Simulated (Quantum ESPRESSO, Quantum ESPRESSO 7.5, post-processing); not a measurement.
# 1T-ZrSe2, layer by layer

Wanted: polarisability and band edges of 1T-ZrSe2, layer by layer.

Main program and level: Quantum ESPRESSO 7.5; plane-wave DFT, PBE, GBRV ultrasoft pseudopotentials (geometry by pw.x at PBE-D3(BJ), GBRV ultrasoft).

This is a report of a sequence of runs, with most program output left out.

**1. The structure**

The cell holds 3 atoms: 2 Se and 1 Zr. Cell: a = 3.800 Å, b = 3.800 Å, c = 20.463 Å, α = 90.0°, β = 90.0°, γ = 120.0°. It derives from ZrSe2. Vacuum lies along c.

**2. Relaxing cell and ions, 1 layer**

Cell and atoms are relaxed with a D3(BJ) correction; only the in-plane cell moves (cell_dofree = 2Dxy), and the cutoff is raised for the stress.

n1.relax.in reads:

```
&control
  prefix = 'n1.relax'
  outdir = './out'
  pseudo_dir = './pseudo'
  nstep = 50
  forc_conv_thr = 0.0004
  calculation = 'vc-relax'
  etot_conv_thr = 1e-06
/
&system
  ibrav = 0
  nat = 3
  ntyp = 2
  ecutwfc = 50
  ecutrho = 250
  vdw_corr = 'grimme-d3'
  dftd3_version = 4
  occupations = 'smearing'
  smearing = 'fd'
  degauss = 0.004
/
&electrons
  conv_thr = 1e-09
  mixing_beta = 0.4
  electron_maxstep = 120
  mixing_mode = 'plain'
/
&ions
/
&cell
  cell_dofree = '2Dxy'
  press_conv_thr = 0.3
/
ATOMIC_SPECIES
  Se  78.9710  se_pbe_v1.uspp.F.UPF
  Zr  91.2240  zr_pbe_v1.uspp.F.UPF
CELL_PARAMETERS angstrom
  3.80000000000000 0.00000000000000 0.00000000000000
  -1.90000000000000 3.29089653438087 0.00000000000000
  0.00000000000000 0.00000000000000 20.46334616616166
ATOMIC_POSITIONS crystal
  Se  0.666666666667 0.333333333333 0.415376836759
  Zr  0.000000000000 0.000000000000 0.500000000000
  Se  0.333333333333 0.666666666667 0.584623163241
K_POINTS automatic
  6 6 1 0 0 0
```

Command:

```console
OMP_NUM_THREADS=1 mpirun -n 4 pw.x -nk 2 -in n1.relax.in > n1.relax.out
```

Elapsed: 5 min, on 4 MPI ranks of Arm Neoverse N1, shared host; peak memory 0.69 GiB; 20 min of CPU time.

The steps of the relaxation:

| step | energy less that of the first step (eV) | largest force (eV/Å) | volume (Å³) |
| --- | --- | --- | --- |
| 1 | 0.0000 | 1.4156 | 255.90 |
| 2 | -0.0902 | 1.1474 | 254.36 |
| 3 | -0.1664 | 0.8308 | 252.69 |
| 4 | -0.2318 | 0.3135 | 250.26 |
| 5 | -0.2410 | 0.0068 | 248.98 |
| 6 | -0.2411 | 0.0175 | 249.17 |
| 7 | -0.2413 | 0.0296 | 249.45 |
| 8 | -0.2414 | 0.0330 | 249.75 |
| 9 | -0.2417 | 0.0295 | 250.20 |
| 10 | -0.2419 | 0.0130 | 250.87 |
| 11 | -0.2419 | 0.0044 | 250.94 |
| 12 | -0.2419 | 0.0003 | 250.92 |
| 13 | -0.2418 | 0.0003 | 250.92 |

| cell as run | before | after | change |
| --- | --- | --- | --- |
| a (Å) | 3.800 | 3.763 | -1.0 % |
| b (Å) | 3.800 | 3.763 | -1.0 % |

The atoms that moved most (Å, along periodic axes as changes of fractional coordinates times the final cell, across vacuum about the mean position):

| atom | dx | dy | dz | length |
| --- | --- | --- | --- | --- |
| Se1 | 0.000 | 0.000 | 0.143 | 0.143 |
| Se3 | 0.000 | 0.000 | -0.143 | 0.143 |

The relaxed structure:

```xyz
3
Lattice="3.7628 0.0000 0.0000 -1.8814 3.2587 0.0000 0.0000 0.0000 20.4633" Properties=species:S:1:pos:R:3
Se    1.8814    1.0862    8.6431
Zr    0.0000    0.0000   10.2317
Se    0.0000    2.1725   11.8203
```

 The last row is no step: it is a fresh SCF in the final cell with a new plane-wave basis, +0 meV from the row before.

Numbers from this step:

| Property | Result |
| --- | --- |
| free energy | -2540.3778 eV |
| energy at zero smearing | -2540.3769 eV |
| Fermi energy | -1.408 eV |

**3. SCF with pw.x, 1 layer: no field**

The zero-field run is the reference. tefield and dipfield are on already, so that all runs share k-points and boundary.

Level of this step: plane-wave DFT, PBE, GBRV ultrasoft pseudopotentials (Quantum ESPRESSO 7.5).

n1.f0.in reads:

```
&control
  prefix = 'n1.f0'
  outdir = './out'
  pseudo_dir = './pseudo'
  calculation = 'scf'
  tprnfor = .true.
  tefield = .true.
  dipfield = .true.
/
&system
  ibrav = 0
  nat = 3
  ntyp = 2
  ecutwfc = 40
  ecutrho = 200
  occupations = 'smearing'
  smearing = 'fd'
  degauss = 0.004
  edir = 3
  emaxpos = 0.97
  eopreg = 0.04
  eamp = 0.0
  nbnd = 16
/
&electrons
  conv_thr = 1e-09
  mixing_beta = 0.4
  electron_maxstep = 120
  mixing_mode = 'plain'
/
ATOMIC_SPECIES
  Se  78.9710  se_pbe_v1.uspp.F.UPF
  Zr  91.2240  zr_pbe_v1.uspp.F.UPF
CELL_PARAMETERS angstrom
  3.76280452900000 0.00000000000000 0.00000000000000
  -1.88140226400000 3.25868431100000 0.00000000000000
  0.00000000000000 0.00000000000000 20.46334616600000
ATOMIC_POSITIONS crystal
  Se  0.666666666700 0.333333333300 0.422367502000
  Zr  0.000000000000 0.000000000000 0.500000000000
  Se  0.333333333300 0.666666666700 0.577632498000
K_POINTS automatic
  6 6 1 0 0 0
```

Command:

```console
OMP_NUM_THREADS=1 mpirun -n 4 pw.x -nk 2 -in n1.f0.in > n1.f0.out
```

Run time: 35 s. Hardware: 4 MPI ranks; peak memory 0.39 GiB; 2.3 min of CPU time.

Numbers from this step:

| Property | Result |
| --- | --- |
| free energy | -2539.5660 eV |
| energy at zero smearing | -2539.5651 eV |
| dipole along the normal | 2.08e-5 e·Å |
| valence top, on the run's zero | -1.593 eV |
| conduction bottom, on the run's zero | -1.196 eV |
| gap by band count | 0.3976 eV |

The run needed 11 iterations to bring the estimated error under 1e-09 Ry; the largest force on any atom, held or free, is 0.09 eV/Å.

**4. Electrostatic potential, 1 layer**

The vacuum level is read from the electrostatic potential (plot_num = 11), averaged over planes.

n1.f0.pot.in reads:

```
&inputpp
  prefix = 'n1.f0'
  outdir = './out'
  filplot = 'n1.f0.pot.dat'
  plot_num = 11
/
```

Command:

```console
OMP_NUM_THREADS=1 mpirun -n 4 pp.x -in n1.f0.pot.in > n1.f0.pot.out
```

It took 1.4 s on 4 MPI ranks; peak memory 0.1 GiB.

Read from the output:

```
slope of the potential above                                          : 1.97e-5 eV/Å
upper vacuum line continued to the top atoms, over the valence top    : 5.534 eV
slope of the potential below                                          : -1.57e-5 eV/Å
lower vacuum line continued to the bottom atoms, over the valence top : 5.534 eV
vacuum level at the upper face over the valence top of the mesh       : 5.534 eV
vacuum level at the lower face over the valence top of the mesh       : 5.535 eV
```

Electrostatic potential energy of an electron, with the sawtooth; zero at the highest filled level of the SCF mesh. Table of potential energy, planar mean by z:

z (Å), potential energy, planar mean (eV) and a bar from the least value:
```
      0.0        5.5 ##############################
      0.5        5.5 ##############################
      1.0        5.5 ##############################
      1.5        5.5 ##############################
      2.0        5.5 ##############################
      2.5        5.5 ##############################
      3.0        5.5 ##############################
      3.5        5.5 ##############################
      4.0        5.5 ##############################
      4.5        5.5 ##############################
      5.0        5.5 ##############################
      5.5        5.5 ##############################
      6.0        5.5 ##############################
      6.5        5.5 ##############################
      7.0        5.2 ##############################
      7.5        4.2 ############################
      8.0       -0.6 ######################
      8.5      -10.3 #########
      9.0       -8.8 ###########
      9.5       -5.9 ###############
     10.0      -16.8 
     10.5      -16.0 #
     11.0       -5.5 ###############
     11.5       -9.3 ##########
     12.0       -9.8 #########
     12.5        0.1 #######################
     13.0        4.3 ############################
     13.5        5.3 ##############################
     14.0        5.5 ##############################
     14.5        5.5 ##############################
     15.0        5.5 ##############################
     15.5        5.5 ##############################
     16.0        5.5 ##############################
     16.5        5.5 ##############################
     17.0        5.5 ##############################
     17.5        5.5 ##############################
     18.0        5.5 ##############################
     18.5        5.5 ##############################
     19.0        5.5 ##############################
     19.5        5.5 ##############################
     20.0        5.5 ##############################
```

**5. Ground state, 1 layer: field 0.1 V/Å**

eamp is the field in Hartree atomic units (1 a.u. = 51.42 V/Å). With dipfield on, it is the field in the vacuum beside an isolated sheet. The run starts from the density of the one before.

n1.f1.in is the input of step 3 with these lines changed:

```diff
@@ -1,3 +1,3 @@
 &control
-  prefix = 'n1.f0'
+  prefix = 'n1.f1'
   outdir = './out'
@@ -21,3 +21,3 @@
   eopreg = 0.04
-  eamp = 0.0
+  eamp = 0.00194469
   nbnd = 16
@@ -29,2 +29,3 @@
   mixing_mode = 'plain'
+  startingpot = 'file'
 /
```

Command:

```console
cp -r out/n1.f0.save out/n1.f1.save
OMP_NUM_THREADS=1 mpirun -n 4 pw.x -nk 2 -in n1.f1.in > n1.f1.out
```

Run time: 32 s. Hardware: 4 MPI ranks; peak memory 0.51 GiB; 2.1 min of CPU time.

Numbers from this step:

* free energy: -2539.5678 eV
* energy at zero smearing: -2539.5669 eV
* Fermi energy: -1.393 eV
* dipole along the normal: 0.03556 e·Å
* valence top, on the run's zero: -1.579 eV
* conduction bottom, on the run's zero: -1.181 eV
* gap by band count: 0.3977 eV

**6. Self-consistent run, 1 layer: field −0.1 V/Å**

The field is reversed. With a mirror plane this checks symmetry and convergence alone; for a polar sheet it tests linearity.

n1.f2.in is the input of step 5 with these lines changed:

```diff
@@ -1,3 +1,3 @@
 &control
-  prefix = 'n1.f1'
+  prefix = 'n1.f2'
   outdir = './out'
@@ -21,3 +21,3 @@
   eopreg = 0.04
-  eamp = 0.00194469
+  eamp = -0.00194469
   nbnd = 16
```

Command:

```console
cp -r out/n1.f0.save out/n1.f2.save
OMP_NUM_THREADS=1 mpirun -n 4 pw.x -nk 2 -in n1.f2.in > n1.f2.out
```

The job ended after 33 s (4 MPI ranks; peak memory 0.5 GiB; 2.2 min of CPU time).

Read from the output:

```
Fermi energy                         : -1.423 eV
dipole along the normal              : -0.03556 e·Å
valence top, on the run's zero       : -1.609 eV
conduction bottom, on the run's zero : -1.211 eV
```

**7. Electrostatic potential, 1 layer**

n1.f1.pot.in reads:

```
&inputpp
  prefix = 'n1.f1'
  outdir = './out'
  filplot = 'n1.f1.pot.dat'
  plot_num = 11
/
```

Command:

```console
OMP_NUM_THREADS=1 mpirun -n 4 pp.x -in n1.f1.pot.in > n1.f1.pot.out
```

Wall time 1.4 s (4 MPI ranks); peak memory 0.11 GiB; 5.1 s of CPU time.

Read from the output:

| Quantity | Value |
| --- | --- |
| slope of the potential above | 0.1000 eV/Å |
| upper vacuum line continued to the top atoms, over the valence top | 5.432 eV |
| slope of the potential below | 0.09998 eV/Å |
| lower vacuum line continued to the bottom atoms, over the valence top | 5.638 eV |

The slope in the vacuum is 0.100 eV/Å for an applied 0.10 V/Å, as it should be.

**8. Bands along a path, 1 layer: no field**

The density is frozen and the levels are solved along a path.

n1.f0.bands.in is the input of step 6 with these lines changed:

```diff
@@ -1,7 +1,6 @@
 &control
-  prefix = 'n1.f2'
+  prefix = 'n1.f0.bands'
   outdir = './out'
   pseudo_dir = './pseudo'
-  calculation = 'scf'
-  tprnfor = .true.
+  calculation = 'bands'
   tefield = .true.
@@ -21,3 +20,3 @@
   eopreg = 0.04
-  eamp = -0.00194469
+  eamp = 0.0
   nbnd = 16
@@ -25,7 +24,6 @@
 &electrons
-  conv_thr = 1e-09
+  conv_thr = 1e-07
   mixing_beta = 0.4
   electron_maxstep = 120
-  mixing_mode = 'plain'
-  startingpot = 'file'
+  mixing_mode = 'local-TF'
 /
@@ -42,3 +40,7 @@
   Se  0.333333333300 0.666666666700 0.577632498000
-K_POINTS automatic
-  6 6 1 0 0 0
+K_POINTS crystal_b
+4
+  0.0000000000 0.0000000000 0.0000000000 12
+  0.5000000000 0.0000000000 0.0000000000 12
+  0.3333333333 0.3333333333 0.0000000000 12
+  0.0000000000 0.0000000000 0.0000000000 1
```

Command:

```console
cp -r out/n1.f0.save out/n1.f0.bands.save
cp out/n1.f0.xml out/n1.f0.bands.xml
OMP_NUM_THREADS=1 mpirun -n 4 pw.x -nk 4 -in n1.f0.bands.in > n1.f0.bands.out
```

Run time: 50 s. Hardware: 4 MPI ranks; peak memory 0.33 GiB; 3.3 min of CPU time.

This step gave:

```
dipole along the normal              : 2.08e-5 e·Å
valence top, on the run's zero       : -1.593 eV
conduction bottom, on the run's zero : -1.196 eV
```

Band numbers count within the set of bands kept for display. The electronic bands at the labelled points (eV, zero at the highest filled level of the SCF mesh; v1 is the highest filled band, c1 the lowest empty one):

| point | v4 | v3 | v2 | v1 | c1 | c2 | c3 | c4 |
| --- | --- | --- | --- | --- | --- | --- | --- | --- |
| Γ | -2.52 | -1.22 | 0.00 | 0.00 | 1.09 | 1.09 | 1.63 | 4.47 |
| halfway | -2.58 | -2.35 | -0.97 | -0.86 | 0.79 | 2.22 | 2.43 | 3.68 |
| M | -2.63 | -2.48 | -1.56 | -1.06 | 0.40 | 2.63 | 3.01 | 4.77 |
| halfway | -2.55 | -2.43 | -2.11 | -1.63 | 1.20 | 2.59 | 2.72 | 4.15 |
| K | -3.49 | -2.18 | -2.18 | -2.04 | 1.87 | 2.41 | 2.41 | 4.41 |
| halfway | -2.89 | -2.12 | -1.77 | -0.87 | 1.37 | 1.76 | 2.76 | 3.74 |
| Γ | -2.52 | -1.22 | 0.00 | 0.00 | 1.09 | 1.09 | 1.63 | 4.49 |

Along this path the valence top lies at Γ and the conduction bottom at M.

**9. Polarisability from the dipole between 0 and 0.1 V/A, 1 layer**

Numbers from this step:

| Property | Result |
| --- | --- |
| change of slope in the vacuum | 0.10000 eV/Å |
| polarisability a cell | 5.118 Å³ |
| sheet polarisability 4πα/A | 5.245 Å |

Change of the potential energy, second field less first against z:

| z (Å) | change of the potential energy, second field less first (eV) |
| --- | --- |
| 0 | -0.380 |
| 1 | -0.661 |
| 2 | -0.561 |
| 3 | -0.461 |
| 4 | -0.361 |
| 5 | -0.261 |
| 6 | -0.162 |
| 7 | -0.0704 |
| 8 | -0.0164 |
| 9 | -0.00565 |
| 10 | -0.00197 |
| 11 | 0.00448 |
| 12 | 0.00897 |
| 13 | 0.0381 |
| 14 | 0.118 |
| 15 | 0.215 |
| 16 | 0.315 |
| 17 | 0.415 |
| 18 | 0.515 |
| 19 | 0.615 |
| 20 | 0.435 |

**10. Variable-cell relaxation, 2 layers**

Level of this step: plane-wave DFT, PBE-D3(BJ), GBRV ultrasoft pseudopotentials (Quantum ESPRESSO 7.5).

System of this step: 1T-ZrSe2, 2 layers, AA stacking. The cell holds 6 atoms: 4 Se and 2 Zr. Cell: a = 3.800 Å, b = 3.800 Å, c = 27.227 Å, α = 90.0°, β = 90.0°, γ = 120.0°. It derives from ZrSe2. Vacuum lies along c.

n2.relax.in reads:

```
&control
  prefix = 'n2.relax'
  outdir = './out'
  pseudo_dir = './pseudo'
  nstep = 50
  forc_conv_thr = 0.0004
  calculation = 'vc-relax'
  etot_conv_thr = 1e-06
/
&system
  ibrav = 0
  nat = 6
  ntyp = 2
  ecutwfc = 50
  ecutrho = 250
  vdw_corr = 'grimme-d3'
  dftd3_version = 4
  occupations = 'smearing'
  smearing = 'fd'
  degauss = 0.004
/
&electrons
  conv_thr = 1e-09
  mixing_beta = 0.4
  electron_maxstep = 120
  mixing_mode = 'plain'
/
&ions
/
&cell
  cell_dofree = '2Dxy'
  press_conv_thr = 0.3
/
ATOMIC_SPECIES
  Se  78.9710  se_pbe_v1.uspp.F.UPF
  Zr  91.2240  zr_pbe_v1.uspp.F.UPF
CELL_PARAMETERS angstrom
  3.80000000000000 0.00000000000000 0.00000000000000
  -1.90000000000000 3.29089653438087 0.00000000000000
  0.00000000000000 0.00000000000000 27.22669233232332
ATOMIC_POSITIONS crystal
  Se  0.666666666667 0.333333333333 0.312193633228
  Zr  0.000000000000 0.000000000000 0.375795669859
  Se  0.333333333333 0.666666666667 0.439397706491
  Se  0.666666666667 0.333333333333 0.560602293509
  Zr  0.000000000000 0.000000000000 0.624204330141
  Se  0.333333333333 0.666666666667 0.687806366772
K_POINTS automatic
  6 6 1 0 0 0
```

Command:

```console
OMP_NUM_THREADS=1 mpirun -n 4 pw.x -nk 2 -in n2.relax.in > n2.relax.out
```

Run time: 27 min. Hardware: 4 MPI ranks; peak memory 0.94 GiB.

Relaxation path (22 of 27):

| step | energy less that of the first step (eV) | largest force (eV/Å) | volume (Å³) |
| --- | --- | --- | --- |
| 1 | 0.0000 | 1.4103 | 340.48 |
| 2 | -0.1869 | 1.1277 | 337.30 |
| 3 | -0.3372 | 0.7971 | 333.96 |
| 5 | -0.4578 | 0.0698 | 328.02 |
| 6 | -0.4587 | 0.0713 | 328.35 |
| 7 | -0.4597 | 0.0703 | 328.70 |
| 8 | -0.4612 | 0.0658 | 329.24 |
| 10 | -0.4654 | 0.0483 | 331.19 |
| 11 | -0.4676 | 0.0571 | 332.81 |
| 12 | -0.4686 | 0.0698 | 334.29 |
| 13 | -0.4693 | 0.0739 | 334.79 |
| 15 | -0.4720 | 0.0804 | 335.63 |
| 16 | -0.4748 | 0.0844 | 336.16 |
| 17 | -0.4793 | 0.0889 | 336.80 |
| 18 | -0.4861 | 0.0927 | 337.58 |
| 20 | -0.5083 | 0.0828 | 339.54 |
| 21 | -0.5146 | 0.0528 | 339.97 |
| 22 | -0.5200 | 0.0556 | 338.56 |
| 23 | -0.5261 | 0.0522 | 335.95 |
| 25 | -0.5301 | 0.0027 | 332.53 |
| 26 | -0.5301 | 0.0002 | 332.59 |
| 27 | -0.5301 | 0.0002 | 332.59 |

| cell as run | before | after | change |
| --- | --- | --- | --- |
| a (Å) | 3.800 | 3.756 | -1.2 % |
| b (Å) | 3.800 | 3.756 | -1.2 % |

The atoms that moved most (Å, along periodic axes as changes of fractional coordinates times the final cell, across vacuum about the mean position):

| atom | dx | dy | dz | length |
| --- | --- | --- | --- | --- |
| Se1 | 0.000 | 0.000 | 0.488 | 0.488 |
| Se6 | 0.000 | 0.000 | -0.488 | 0.488 |
| Zr5 | 0.000 | 0.000 | -0.349 | 0.349 |
| Zr2 | 0.000 | 0.000 | 0.349 | 0.349 |
| Se4 | 0.000 | 0.000 | -0.207 | 0.207 |
| Se3 | 0.000 | 0.000 | 0.207 | 0.207 |

The relaxed structure:

```xyz
6
Lattice="3.7557 0.0000 0.0000 -1.8778 3.2525 0.0000 0.0000 0.0000 27.2267" Properties=species:S:1:pos:R:3
Se    1.8778    1.0842    8.9879
Zr    0.0000    0.0000   10.5804
Se    0.0000    2.1683   12.1701
Se    1.8778    1.0842   15.0566
Zr    0.0000    0.0000   16.6462
Se    0.0000    2.1683   18.2388
```

 The last row is no step: it is a fresh SCF in the final cell with a new plane-wave basis, +0 meV from the row before.

Numbers from this step:

```
free energy             : -5081.0340 eV
energy at zero smearing : -5081.0318 eV
Fermi energy            : 0.5802 eV
```

**11. Ground state, 2 layers: no field**

Level of this step: plane-wave DFT, PBE, GBRV ultrasoft pseudopotentials (Quantum ESPRESSO 7.5).

n2.f0.in reads:

```
&control
  prefix = 'n2.f0'
  outdir = './out'
  pseudo_dir = './pseudo'
  calculation = 'scf'
  tprnfor = .true.
  tefield = .true.
  dipfield = .true.
/
&system
  ibrav = 0
  nat = 6
  ntyp = 2
  ecutwfc = 40
  ecutrho = 200
  occupations = 'smearing'
  smearing = 'fd'
  degauss = 0.004
  edir = 3
  emaxpos = 0.97
  eopreg = 0.04
  eamp = 0.0
  nbnd = 28
/
&electrons
  conv_thr = 1e-09
  mixing_beta = 0.4
  electron_maxstep = 120
  mixing_mode = 'plain'
/
ATOMIC_SPECIES
  Se  78.9710  se_pbe_v1.uspp.F.UPF
  Zr  91.2240  zr_pbe_v1.uspp.F.UPF
CELL_PARAMETERS angstrom
  3.75568674100000 0.00000000000000 0.00000000000000
  -1.87784337100000 3.25252012600000 0.00000000000000
  0.00000000000000 0.00000000000000 27.22669233200000
ATOMIC_POSITIONS crystal
  Se  0.666666666700 0.333333333300 0.330112590800
  Zr  0.000000000000 0.000000000000 0.388605764500
  Se  0.333333333300 0.666666666700 0.446989840900
  Se  0.666666666700 0.333333333300 0.553010159100
  Zr  0.000000000000 0.000000000000 0.611394235500
  Se  0.333333333300 0.666666666700 0.669887409200
K_POINTS automatic
  6 6 1 0 0 0
```

Command:

```console
OMP_NUM_THREADS=1 mpirun -n 4 pw.x -nk 2 -in n2.f0.in > n2.f0.out
```

It took 96 s on 4 MPI ranks; peak memory 0.64 GiB.

Numbers from this step:

- free energy: -5079.0941 eV
- energy at zero smearing: -5079.0920 eV
- dipole along the normal: -2.08e-5 e·Å
- valence top, on the run's zero: 0.4469 eV
- conduction bottom, on the run's zero: 0.7410 eV
- gap by band count: 0.2941 eV

**12. Potential by pp.x, 2 layers**

n2.f0.pot.in reads:

```
&inputpp
  prefix = 'n2.f0'
  outdir = './out'
  filplot = 'n2.f0.pot.dat'
  plot_num = 11
/
```

Command:

```console
OMP_NUM_THREADS=1 mpirun -n 4 pp.x -in n2.f0.pot.in > n2.f0.pot.out
```

Elapsed: 1.5 s, on 4 MPI ranks; peak memory 0.12 GiB; 5.6 s of CPU time.

Numbers from this step:

```
slope of the potential above                                          : 1.92e-5 eV/Å
upper vacuum line continued to the top atoms, over the valence top    : 5.509 eV
slope of the potential below                                          : -1.43e-5 eV/Å
lower vacuum line continued to the bottom atoms, over the valence top : 5.508 eV
vacuum level at the upper face over the valence top of the mesh       : 5.509 eV
vacuum level at the lower face over the valence top of the mesh       : 5.509 eV
```

**13. Ground state, 2 layers: field 0.1 V/Å**

n2.f1.in is the input of step 11 with these lines changed:

```diff
@@ -1,3 +1,3 @@
 &control
-  prefix = 'n2.f0'
+  prefix = 'n2.f1'
   outdir = './out'
@@ -21,3 +21,3 @@
   eopreg = 0.04
-  eamp = 0.0
+  eamp = 0.00194469
   nbnd = 28
@@ -29,2 +29,3 @@
   mixing_mode = 'plain'
+  startingpot = 'file'
 /
```

Command:

```console
cp -r out/n2.f0.save out/n2.f1.save
OMP_NUM_THREADS=1 mpirun -n 4 pw.x -nk 2 -in n2.f1.in > n2.f1.out
```

It took 2.3 min on 4 MPI ranks; peak memory 0.7 GiB; 9.3 min of CPU time.

Read from the output:

- free energy: -5079.0978 eV
- energy at zero smearing: -5079.0956 eV
- Fermi energy: 0.5961 eV
- dipole along the normal: 0.07385 e·Å
- valence top, on the run's zero: 0.4663 eV
- conduction bottom, on the run's zero: 0.7532 eV
- gap by band count: 0.2869 eV

(Part 1 of 2 ends here.)

[Logs are printed without paths, hosts, clocks, repeated set-up lines and the standing remarks that a program may print on its own settings, such as how far it seeks lower states.]

[Hosts, paths, dates, database ids (printed as entryN), source tags and the programs' standing remarks are cut or masked in the printed files.]

[Maps of the electrostatic potential energy from the unnamed code leave out the sawtooth potential of an applied field or a dipole correction, so their vacuum need not be flat; planar profiles and work functions include it.]
